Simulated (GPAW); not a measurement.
# Work function of bismuthene monolayer at several levels, part 2 of 2

How far do functional and basis move the work function of bismuthene monolayer?

GPAW 26.7.0; GPAW, PAW setups; layer in a repeated cell with vacuum, relaxation of atoms and in-plane cell (the session's first sound run).

So far, upper work function (eV): step 3 (plane waves, PBE) 3.88; step 5 (revPBE) 3.75; step 6 (GPAW, PAW setups) 4.27; step 7 (LDA) 4.18; step 8 (RPBE) 3.75.

**9. Real-space grid: mode = "fd"**

Level of this step: GPAW, PAW setups; slab in vacuum (GPAW).

A real-space grid is a second complete basis, so it checks the plane-wave result.

The input, run.py:

```python
import json
import numpy as np
from ase import Atoms
from gpaw import GPAW

slab = Atoms(
    ['Bi', 'Bi'],
    positions=[
        [2.16664, 1.25091, 8.00000],
        [-0.00000, 2.50182, 9.72956]],
    cell=[[4.33328, -0.0, 0.0], [-2.16664, 3.75273, 0.0], [0.0, 0.0, 17.7296]],
    pbc=[True, True, False])

slab.calc = GPAW(mode='fd', h=0.18, xc='PBE', kpts={'size': (9, 9, 1), 'gamma': True},
                 occupations={'name': 'fermi-dirac', 'width': 0.05}, nbands='160%',
                 convergence={'density': 1e-05}, maxiter=200,
                 poissonsolver={'dipolelayer': 'xy'},
                 symmetry={'tolerance': 1e-3}, txt='slab.txt')
result = {}
energy = slab.get_potential_energy()
fermi = slab.calc.get_fermi_level()
v = slab.calc.get_electrostatic_potential().mean((0, 1)) - fermi
n = slab.calc.get_pseudo_density().mean((0, 1))
L = slab.cell[2, 2]
z = np.arange(len(v)) * L / len(v)
low, high = slab.positions[:, 2].min(), slab.positions[:, 2].max()
below, above = np.interp([low - 5.8, high + 5.8], z, v)
slopes = [np.interp(x, z, np.gradient(v, z)) for x in (low - 5.8, high + 5.8)]
eps = np.array([[slab.calc.get_eigenvalues(k, s) for k in range(len(slab.calc.get_ibz_k_points()))]
                for s in range(slab.calc.get_number_of_spins())]) - fermi
top, bottom = eps[eps < 0].max(), eps[eps > 0].min()
dipole = slab.get_dipole_moment()[2]
print(f'energy {energy:.4f} eV, Fermi level {fermi:.4f} eV, dipole {dipole:.5f} e A')
print(f'potential 5.8 A off the faces, from the Fermi level: lower {below:.4f} eV, upper {above:.4f} eV')
print(f'slope of the potential there: lower {slopes[0]:.5f}, upper {slopes[1]:.5f} eV/A')
print(f'nearest levels on the mesh: {top:.4f} and {bottom:.4f} eV')
print('magnetic moment', round(slab.get_magnetic_moment(), 3))
result.update(energy=energy, fermi=fermi, dipole=dipole, below=below, above=above, slopes=slopes, edges=[top, bottom],
              z=z.tolist(), v=v.tolist(), n=n.tolist(), positions=slab.positions.tolist(),
              forces=slab.get_forces(apply_constraint=False).tolist(), moments=slab.get_magnetic_moments().tolist())
json.dump(result, open('result.json', 'w'))
```

Launch:

```sh
$ OMP_NUM_THREADS=1 OPENBLAS_NUM_THREADS=1 python run.py
```

The log of the run:

```text
energy -9.1850 eV, Fermi level -3.8759 eV, dipole -0.00030 e A
potential 5.8 A off the faces, from the Fermi level: lower 3.8741 eV, upper 3.8776 eV
slope of the potential there: lower -0.00006, upper 0.00006 eV/A
nearest levels on the mesh: -0.3244 and 0.2894 eV
magnetic moment 0.0
```

Run time: 82 s. Hardware: 1 thread of Intel Xeon Platinum 8488C (Sapphire Rapids), shared host; peak memory 0.49 GiB.

This step gave:

* dipole along the normal: -3.02e-4 e·Å
* levels nearest the Fermi level on the mesh: -0.3244, 0.2894 eV from the Fermi level
* upper work function: 3.878 eV
* lower work function: 3.874 eV

The upper face's work function is 3.878 eV, against 3.877 eV in the first plane-wave PBE run at this geometry.

**10. Atomic orbitals: mode = "lcao"**

Atom-centred orbitals end a few angstrom from the surface, which tests how much the density's tail matters.

run.py, as its differences from that of step 9:

```diff
@@ -13,4 +13,4 @@
 
-slab.calc = GPAW(mode='fd', h=0.18, xc='PBE', kpts={'size': (9, 9, 1), 'gamma': True},
-                 occupations={'name': 'fermi-dirac', 'width': 0.05}, nbands='160%',
+slab.calc = GPAW(mode='lcao', basis='dzp', h=0.18, xc='PBE', kpts={'size': (9, 9, 1), 'gamma': True},
+                 occupations={'name': 'fermi-dirac', 'width': 0.05}, nbands='120%',
                  convergence={'density': 1e-05}, maxiter=200,
```

The log of the run:

```text
energy -7.1295 eV, Fermi level -3.5672 eV, dipole -0.00030 e A
potential 5.8 A off the faces, from the Fermi level: lower 3.5655 eV, upper 3.5690 eV
slope of the potential there: lower 0.00000, upper 0.00000 eV/A
nearest levels on the mesh: -0.3627 and 0.3275 eV
magnetic moment 0.0
```

Elapsed: 14 s, on 1 thread; peak memory 0.26 GiB.

This step gave:

```yaml
dipole_along_the_normal: -3.05e-4 e·Å
levels_nearest_the_fermi_level_on_the_mesh: -0.3627, 0.3275 eV from the Fermi level
upper_work_function: 3.569 eV
lower_work_function: 3.565 eV
```

Electrostatic potential energy of an electron (without an applied field's), less the Fermi level, planar mean against z:

z (Å), electrostatic potential energy of an electron (without an applied field's), less the Fermi level, planar mean (eV) and a bar from the least value:
```
        0        3.6 ##############################
        1        3.6 ##############################
        2        3.6 ##############################
        3        3.6 ##############################
        4        3.6 ##############################
        5        3.6 ##############################
        6        3.4 ##############################
        7        0.8 #########################
        8      -13.3 
        9       -4.8 ###############
       10      -10.4 #####
       11        2.2 ############################
       12        3.5 ##############################
       13        3.6 ##############################
       14        3.6 ##############################
       15        3.6 ##############################
       16        3.6 ##############################
       17        3.6 ##############################
```

The upper face's work function is 3.569 eV, against 3.877 eV in the first plane-wave PBE run at this geometry.

**11. Cost and result by level**

Times are for 1 thread of Intel Xeon Platinum 8488C (Sapphire Rapids), shared host. Results by setting:

| no. | run | upper work function (eV) | lower work function (eV) | time | memory (GiB) |
| --- | --- | --- | --- | --- | --- |
| 1 | pw | 3.877 | 3.874 | 15 s | 0.21 |
| 2 | optPBE vdW | 4.095 | 4.091 | 25 s | 0.38 |
| 3 | revPBE | 3.750 | 3.746 | 15 s | 0.21 |
| 4 | vdW DF2 | 4.268 | 4.264 | 25 s | 0.38 |
| 5 | LDA | 4.183 | 4.180 | 14 s | 0.2 |
| 6 | RPBE | 3.749 | 3.745 | 15 s | 0.21 |
| 7 | fd | 3.878 | 3.874 | 82 s | 0.49 |
| 8 | lcao | 3.569 | 3.565 | 14 s | 0.26 |

**12. Side by side**

Results and costs are gathered.

This step: comparison of work functions, dipole and cost (GPAW 26.7.0).

Ladder, by row:

| step | code | work function, upper (eV) | work function, lower (eV) | dipole (e Å) | wall time (s) | peak memory (GiB) | threads |
| --- | --- | --- | --- | --- | --- | --- | --- |
| pw | GPAW | 3.877 | 3.874 | -2.94e-4 | 14.94 | 0.21 | 1 |
| optPBE-vdW | GPAW | 4.095 | 4.091 | -2.92e-4 | 24.61 | 0.38 | 1 |
| revPBE | GPAW | 3.75 | 3.746 | -2.94e-4 | 15.01 | 0.21 | 1 |
| vdW-DF2 | GPAW | 4.268 | 4.264 | -2.92e-4 | 24.75 | 0.38 | 1 |
| LDA | GPAW | 4.183 | 4.18 | -2.96e-4 | 14.21 | 0.2 | 1 |
| RPBE | GPAW | 3.749 | 3.745 | -2.94e-4 | 14.96 | 0.21 | 1 |
| fd | GPAW | 3.878 | 3.874 | -3.02e-4 | 82.32 | 0.49 | 1 |
| lcao | GPAW | 3.569 | 3.565 | -3.05e-4 | 14.31 | 0.26 | 1 |

**13. A changed run**

One more run, with changed settings.

This step: GPAW, PAW setups; slab in vacuum (GPAW 26.7.0).

run.py, as its differences from that of step 10:

```diff
@@ -3,3 +3,3 @@
 from ase import Atoms
-from gpaw import GPAW
+from gpaw import GPAW, PW
 
@@ -13,5 +13,5 @@
 
-slab.calc = GPAW(mode='lcao', basis='dzp', h=0.18, xc='PBE', kpts={'size': (9, 9, 1), 'gamma': True},
-                 occupations={'name': 'fermi-dirac', 'width': 0.05}, nbands='120%',
-                 convergence={'density': 1e-05}, maxiter=200,
+slab.calc = GPAW(mode=PW(400), xc='pbe96', kpts={'size': (9, 9, 1), 'gamma': True},
+                 occupations={'name': 'fermi-dirac', 'width': 0.05}, nbands='160%',
+                 convergence={'density': 1e-05}, maxiter=75,
                  poissonsolver={'dipolelayer': 'xy'},
```

The log of the run:

```text
NameError: Unknown functional: pbe96.
```

Elapsed: 0.64 s, on 1 thread; peak memory 0.1 GiB.

The program refused the input before any cycle.

The program's message: “NameError: Unknown functional: pbe96.”

The change that led to it: xc = "pbe96".

**14. Summary of results**

- work function, both faces: 3.88 eV
- dipole along the normal: -2.9e-4 e Å

In words: With plane waves and PBE the work function is 3.88 eV on the upper face and 3.87 eV on the lower. Over the sound runs of the table the upper face's work function spans 3.569 (lcao) to 4.268 eV (vdW-DF2). Atomic orbitals miss the plane-wave value by -0.31 eV, since they describe the tail of the density in the vacuum poorly. The small printed dipole stands for a step of 3.3 meV from the lower to the upper face, and the probes find 3.5 meV; values this small are near the numerical noise of both. The slab is only 1.7 Å thick between its outer nuclei, so the values belong to this film more than to the surface of the bulk metal. The layer's cell and atoms come from the relaxation; spin-orbit coupling and temperature are left out.

[Logs are printed without paths, hosts, clocks, repeated set-up lines and the standing remarks that a program may print on its own settings, such as how far it seeks lower states.]

[Hosts, paths, dates, database ids (printed as entryN), source tags and the programs' standing remarks are cut or masked in the printed files.]
